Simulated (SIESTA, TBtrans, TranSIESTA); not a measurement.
# 13 atomic layers of Si(001), Si-terminated, between Fe(100) leads: electron transport, part 2 of 3

How much does the conductance of 13 atomic layers of Si(001), Si-terminated, between Fe(100) leads change when one lead's moments are turned? The current runs along the third cell vector; the first and last atoms are layers of the leads.

SIESTA 5.4.2, TranSIESTA 5.4.2 and TBtrans 5.4.2; LDA, numerical atomic orbitals (SZP), PseudoDojo norm-conserving files converted to PSML; Green functions with half-infinite leads (the session's first sound run).

So far. Step 2 (The electrode): SIESTA lists orbital radii in bohr. The longest on the lead's atoms, 6.52 bohr, is 3.45 Å, so two such orbitals overlap up to 6.90 Å; the nearest atoms of layers two apart are 10.11 Å apart. The projectors of the pseudopotentials let the Hamiltonian reach a little farther than the overlap. Step 3 (Self-consistent junction, 0 V, case parallel): The open region is not held to a fixed charge; it ends 0.0015 electron over neutrality, which is small.

## 4. Transmission at zero bias, case parallel

This step: LDA, numerical atomic orbitals (SZP), PseudoDojo norm-conserving files converted to PSML; open system by non-equilibrium Green functions (TBtrans 5.4.2).

T(E) comes from the Green function of the saved Hamiltonian with both leads attached, energy by energy.

TBT.fdf reads:

```
TS.Voltage 0 eV
%block TBT.k
  8 0 0 0.0
  0 8 0 0.0
  0 0 1 0.0
%endblock TBT.k
%block TBT.Contour.line
  from -1.02 eV to 1.02 eV
  delta 0.04 eV
  method mid-rule
%endblock TBT.Contour.line
TBT.T.Bulk true
TBT.DOS.Gf true
TBT.T.Eig 3
TBT.Elecs.Eta 0.0001 eV
%include DEV.fdf
```

Command:

```sh
OMP_NUM_THREADS=1 mpirun -n 4 tbtrans TBT.fdf > parallel.tbt0.out
```

Wall time 6.3 min (4 MPI ranks of Arm Neoverse V1, shared host); peak memory 0.28 GiB.

Numbers from this step:

```yaml
transmission_of_spin_up: 0.01186
transmission_of_spin_down: 0.01335
open_channels_spin_up: 4.058
open_channels_spin_down: 1.343
conductance: 0.01456 G₀
conductance_per_area: 7.04e12 S/m²
```

Each spin. Transmission against energy, zero at the Fermi level:

```csv
energy (eV),up,down
-1.000,0.127,0.201
-0.960,0.154,0.187
-0.920,0.150,0.170
-0.800,0.0906,0.109
-0.720,0.0683,0.0935
-0.600,0.0823,0.0763
-0.520,0.0499,0.0564
-0.440,0.0325,0.0112
-0.320,0.0231,0.0122
-0.240,0.0188,0.00433
-0.160,0.0156,0.0464
-0.040,0.0167,0.0193
0.000,0.0119,0.0133
0.040,0.00885,0.0105
0.160,0.0196,0.0188
0.240,0.0201,0.0140
0.320,0.0103,0.0312
0.440,0.0212,0.0165
0.520,0.0182,0.0161
0.600,0.0251,0.00429
0.680,0.0602,0.00443
0.720,0.0304,0.00641
0.800,0.0567,0.0344
0.920,0.105,0.0385
1.000,0.187,0.149
```

At the mean Fermi level; k in fractions of b1, b2. Transmission by k, spin up:

```csv
k1,k2,weight,t
-0.375,0,0.03125,0.01801
-0.25,0,0.03125,0.007469
-0.125,0,0.03125,0.02577
0,0,0.01562,0.1096
0.5,0,0.01562,0.01893
-0.375,0.125,0.03125,3.02e-4
-0.25,0.125,0.03125,0.002225
-0.125,0.125,0.03125,0.02224
0,0.125,0.03125,0.02587
0.125,0.125,0.03125,0.02224
0.25,0.125,0.03125,0.002225
0.375,0.125,0.03125,3.02e-4
0.5,0.125,0.03125,7.37e-5
-0.375,0.25,0.03125,5.18e-4
-0.25,0.25,0.03125,0.001831
-0.125,0.25,0.03125,0.002236
0,0.25,0.03125,0.007456
0.125,0.25,0.03125,0.002236
0.25,0.25,0.03125,0.001831
0.375,0.25,0.03125,5.18e-4
0.5,0.25,0.03125,5.80e-4
-0.375,0.375,0.03125,0.05152
-0.25,0.375,0.03125,5.21e-4
-0.125,0.375,0.03125,3.08e-4
0,0.375,0.03125,0.01816
0.125,0.375,0.03125,3.08e-4
0.25,0.375,0.03125,5.21e-4
0.375,0.375,0.03125,0.05152
0.5,0.375,0.03125,0.005522
-0.375,0.5,0.03125,0.005621
-0.25,0.5,0.03125,5.72e-4
-0.125,0.5,0.03125,7.33e-5
0,0.5,0.01562,0.01907
0.5,0.5,0.01562,0.05395
```

Mulliken DOS an atom, spin up over height of the atomic layer and energy from the Fermi level.

Ten even steps from '_' (0.01 states/eV) to '@' (2.49 states/eV), each cell a mean:
```
____________________________________
____________________________________
____________________________________
____________________________________
____________________________________
____________________________________
..__________________________________
....__________________________......
::..__________________________..::::
::..__________________________..::::
--..__________________________..----
--::__________________________::--::
--::__________________________::--::
==::__________________________::==--
----__________________________----::
==--__________________________--==::
++==__________________________====--
##++__________________________++##==
%%++__________________________++%%##
%%++__________________________++%%@@
**--__________________________--**%%
##==____________..____________==##@@
```
Columns: height of the atomic layer (Å) from 9.20 to 32.4 (not evenly spaced); rows upwards: energy from the Fermi level (eV) from -1 to 1.

At the mean Fermi level; k in fractions of b1, b2. Transmission by k, spin down:

```csv
k1,k2,weight,t
-0.375,0,0.03125,0.03969
-0.25,0,0.03125,0.0596
-0.125,0,0.03125,0.03711
0,0,0.01562,0.01513
0.5,0,0.01562,1.35e-8
-0.375,0.125,0.03125,1.56e-5
-0.25,0.125,0.03125,0.004796
-0.125,0.125,0.03125,0.001483
0,0.125,0.03125,0.03724
0.125,0.125,0.03125,0.001483
0.25,0.125,0.03125,0.004796
0.375,0.125,0.03125,1.56e-5
0.5,0.125,0.03125,5.62e-10
-0.375,0.25,0.03125,9.07e-6
-0.25,0.25,0.03125,0.008402
-0.125,0.25,0.03125,0.004797
0,0.25,0.03125,0.05997
0.125,0.25,0.03125,0.004797
0.25,0.25,0.03125,0.008402
0.375,0.25,0.03125,9.07e-6
0.5,0.25,0.03125,3.17e-9
-0.375,0.375,0.03125,0.05197
-0.25,0.375,0.03125,8.93e-6
-0.125,0.375,0.03125,1.73e-5
0,0.375,0.03125,0.03921
0.125,0.375,0.03125,1.73e-5
0.25,0.375,0.03125,8.93e-6
0.375,0.375,0.03125,0.05197
0.5,0.375,0.03125,9.40e-9
-0.375,0.5,0.03125,8.50e-9
-0.25,0.5,0.03125,2.77e-9
-0.125,0.5,0.03125,4.62e-10
0,0.5,0.01562,1.25e-8
0.5,0.5,0.01562,0.007324
```

Mulliken DOS an atom, spin down over height of the atomic layer and energy from the Fermi level.

Ten even steps from '_' (0.01 states/eV) to '@' (2.31 states/eV), each cell a mean:
```
====__________________________====++
----__________________________----==
::::__________________________::::--
..::__________________________::..::
..::__________________________::..::
__::__________________________::__..
__::__________________________::__..
..==..______________________..==....
__--__________________________--__..
..++..______________________..++....
__--__________________________--____
..++__________________________++....
::++__________________________++::..
::==__________________________==::..
..--..______________________..--..__
::--__________________________--::..
::::__________________________::::::
--::__________________________--##@@
----__________________________------
==--__________________________--====
==--..______________________..--====
==--..______________________..--====
```
Columns: height of the atomic layer (Å) from 9.20 to 32.4 (not evenly spaced); rows upwards: energy from the Fermi level (eV) from -1 to 1.

Each spin. Table of open channels of the lead by energy, zero at the Fermi level:

```csv
energy (eV),up,down
-1.000,5.33,5.04
-0.960,5.30,5.16
-0.880,4.98,4.98
-0.840,4.86,4.66
-0.800,4.98,4.23
-0.720,5.45,4.04
-0.680,5.39,3.85
-0.640,5.15,3.67
-0.560,4.70,2.90
-0.520,4.96,2.53
-0.440,4.65,2.28
-0.400,4.28,2.15
-0.360,4.03,1.90
-0.280,4.21,1.84
-0.240,4.49,1.84
-0.200,4.62,1.65
-0.120,4.43,1.59
-0.080,4.31,1.47
-0.040,4.18,1.34
0.000,4.06,1.34
0.040,4.30,1.34
0.080,4.00,1.34
0.120,4.18,1.47
0.200,3.74,1.69
0.240,3.26,1.81
0.280,2.95,2.06
0.360,2.51,2.18
0.400,2.51,2.31
0.440,2.45,2.31
0.520,2.17,2.43
0.560,2.17,2.81
0.640,2.17,2.85
0.680,2.23,3.24
0.720,2.23,3.62
0.800,2.23,4.24
0.840,2.23,4.37
0.880,2.23,4.43
0.960,2.36,5.12
1.000,2.36,5.37
```

Each spin; device region. Table of density of states by energy, zero at the Fermi level; read off at these points; values in states/eV:

```csv
energy (eV),up,down
-1.000,18.0,12.1
-0.960,20.0,11.3
-0.880,14.7,11.6
-0.840,16.2,11.5
-0.800,19.0,9.58
-0.760,21.6,10.9
-0.720,20.2,9.25
-0.680,18.6,7.77
-0.640,15.9,7.17
-0.600,19.1,21.5
-0.560,13.0,7.04
-0.520,12.7,6.96
-0.440,10.0,6.87
-0.400,9.52,5.92
-0.360,9.03,5.79
-0.280,9.43,6.84
-0.240,9.78,8.17
-0.200,8.99,8.55
-0.120,8.03,9.74
-0.080,7.97,10.7
-0.040,7.91,6.32
0.000,7.67,4.36
0.040,7.76,5.86
0.080,7.24,4.72
0.120,7.19,13.9
0.200,6.00,5.28
0.240,5.53,5.55
0.280,5.01,5.30
0.360,3.49,7.02
0.400,4.17,4.86
0.440,3.43,4.63
0.520,2.77,4.22
0.560,3.12,4.59
0.640,2.85,4.90
0.680,3.35,5.34
0.720,2.82,6.12
0.800,2.75,9.98
0.840,2.63,9.75
0.880,2.73,9.21
0.960,3.48,12.6
1.000,4.00,14.0
```

Eigenchannel transmission against energy, zero at the Fermi level:

```csv
energy (eV),channel 1 up,channel 2 up,channel 3 up,channel 1 down,channel 2 down,channel 3 down
-1.000,0.0993,0.0175,0.0102,0.165,0.0356,3.7e-5
-0.920,0.120,0.0210,0.00822,0.132,0.0382,4.6e-5
-0.840,0.0780,0.0163,0.00790,0.120,0.0188,5.7e-5
-0.760,0.0797,0.0114,0.00522,0.0927,0.00898,5.4e-5
-0.680,0.0576,0.00707,0.00272,0.0805,0.00491,4.5e-5
-0.600,0.0729,0.00627,0.00314,0.0735,0.00268,5.5e-5
-0.520,0.0407,0.00699,0.00218,0.0545,0.00183,2.6e-5
-0.440,0.0263,0.00465,0.00150,0.00991,0.00124,2.7e-5
-0.360,0.0223,0.00247,8.7e-4,0.00627,5.3e-4,1.9e-5
-0.280,0.0186,0.00174,5.5e-4,0.00761,4.3e-4,1.3e-5
-0.200,0.0153,0.00136,4.7e-4,0.0304,4.2e-4,1.5e-5
-0.120,0.0143,9.7e-4,2.4e-4,0.0411,1.7e-4,1.6e-4
-0.040,0.0157,7.3e-4,2.5e-4,0.0190,1.6e-4,6.6e-5
0.000,0.0108,8.9e-4,1.9e-4,0.0131,1.6e-4,4.4e-5
0.040,0.00769,9.9e-4,1.6e-4,0.0104,1.3e-4,1.5e-5
0.120,0.00662,0.00120,1.5e-4,0.00963,9.8e-5,2.7e-6
0.200,0.0131,0.00125,1.3e-4,0.0145,4.3e-5,1.1e-6
0.280,0.0119,0.00111,3.4e-5,0.0185,7.3e-5,2.3e-5
0.360,0.00863,0.00141,2.2e-5,0.00994,2.0e-4,3.0e-5
0.440,0.0191,0.00203,6.8e-5,0.0164,5.4e-5,3.6e-5
0.520,0.0156,0.00262,5.6e-5,0.0160,5.9e-5,3.0e-5
0.600,0.0216,0.00340,6.3e-5,0.00419,7.6e-5,2.2e-5
0.680,0.0558,0.00430,9.6e-5,0.00429,1.1e-4,3.2e-5
0.760,0.0475,0.00457,1.3e-4,0.00714,3.5e-4,7.1e-5
0.840,0.0525,0.00776,1.2e-4,0.0367,6.5e-4,9.6e-5
0.920,0.0896,0.0153,5.1e-4,0.0372,0.00112,1.9e-4
1.000,0.150,0.0359,0.00152,0.144,0.00306,0.00128
```

The conductance is 0.0146 G0. That is a thermal mean; T at the Fermi level itself gives 0.0126 G0. The largest eigenchannels at the Fermi level pass 0.013, 0.011 and 8.9e-4 (means over the transverse mesh). By hand: With G0 = 2e²/h = 77.48 µS, G = 0.0146 × 77.48 µS = 1.13 µS, a resistance of 886 kΩ a cell. Per area that is a resistance of 0.142 Ω µm². The largest transmission for spin up lies at normal incidence, 0.11. The largest transmission for spin down lies at k = (0.00, 0.25), 0.060.

## 5. The second electrode, moments turned, case antiparallel

This step: LDA, numerical atomic orbitals (SZP), PseudoDojo norm-conserving files converted to PSML; periodic bulk run (SIESTA 5.4.2).

System of this step: principal layer of the right lead, moments turned. The cell holds 12 atoms: 12 Fe. Cell: a = 4.002 Å, b = 4.002 Å, c = 8.490 Å, α = 90.0°, β = 90.0°, γ = 90.0°. The structure's axis is c.

With opposed moments the two leads differ, so the upper one needs an electrode run of its own, started with the moments turned.

ELECR.fdf reads:

```
SystemLabel ELECR
NumberOfAtoms 12
NumberOfSpecies 2
%block ChemicalSpeciesLabel
  1 26 Fe
  2 14 Si
%endblock ChemicalSpeciesLabel
LatticeConstant 1.0 Ang
%block LatticeVectors
  4.002224 0.000000 0.000000
  0.000000 4.002224 0.000000
  0.000000 0.000000 8.490000
%endblock LatticeVectors
AtomicCoordinatesFormat Ang
%block AtomicCoordinatesAndAtomicSpecies
  0.000000 0.000000 0.707500 1
  2.001112 2.001112 0.707500 1
  2.001112 0.000000 2.122500 1
  0.000000 2.001112 2.122500 1
  0.000000 0.000000 3.537500 1
  2.001112 2.001112 3.537500 1
  2.001112 0.000000 4.952500 1
  0.000000 2.001112 4.952500 1
  0.000000 0.000000 6.367500 1
  2.001112 2.001112 6.367500 1
  2.001112 0.000000 7.782500 1
  0.000000 2.001112 7.782500 1
%endblock AtomicCoordinatesAndAtomicSpecies
%block DM.InitSpin
  1 -2.50
  2 -2.50
  3 -2.50
  4 -2.50
  5 -2.50
  6 -2.50
  7 -2.50
  8 -2.50
  9 -2.50
  10 -2.50
  11 -2.50
  12 -2.50
%endblock DM.InitSpin
XC.Functional LDA
XC.Authors PW92
PAO.BasisSize SZP
PAO.EnergyShift 0.01 Ry
PAO.SplitNorm 0.15
Mesh.Cutoff 300 Ry
ElectronicTemperature 300 K
Spin polarized
MaxSCFIterations 200
SCF.MustConverge true
SCF.DM.Tolerance 0.0001
SCF.H.Tolerance 0.001 eV
SCF.Mixer.Method Pulay
SCF.Mixer.Weight 0.05
SCF.Mixer.History 10
WriteMullikenPop 1
%block kgrid.MonkhorstPack
  6 0 0 0.0
  0 6 0 0.0
  0 0 12 0.0
%endblock kgrid.MonkhorstPack
Diag.ParallelOverK true
TS.HS.Save true
TS.DE.Save true
```

Command:

```sh
OMP_NUM_THREADS=1 mpirun -n 4 siesta ELECR.fdf > antiparallel.lead2.out
```

Run time: 52 s. Hardware: 4 MPI ranks; peak memory 0.83 GiB.

Numbers from this step:

| Quantity | Value |
| --- | --- |
| orbitals | 156 |

Mulliken moment by atom:

```csv
atom,Mulliken moment (μB)
Fe1,-2.11
Fe2,-2.11
Fe3,-2.11
Fe4,-2.11
Fe5,-2.11
Fe6,-2.11
Fe7,-2.11
Fe8,-2.11
Fe9,-2.11
Fe10,-2.11
Fe11,-2.11
Fe12,-2.11
```

(Continued in part 3 of 3.)

[Logs are printed without paths, hosts, clocks, repeated set-up lines and the standing remarks that a program may print on its own settings, such as how far it seeks lower states.]

[Hosts, paths, dates, database ids (printed as entryN), source tags and the programs' standing remarks are cut or masked in the printed files.]
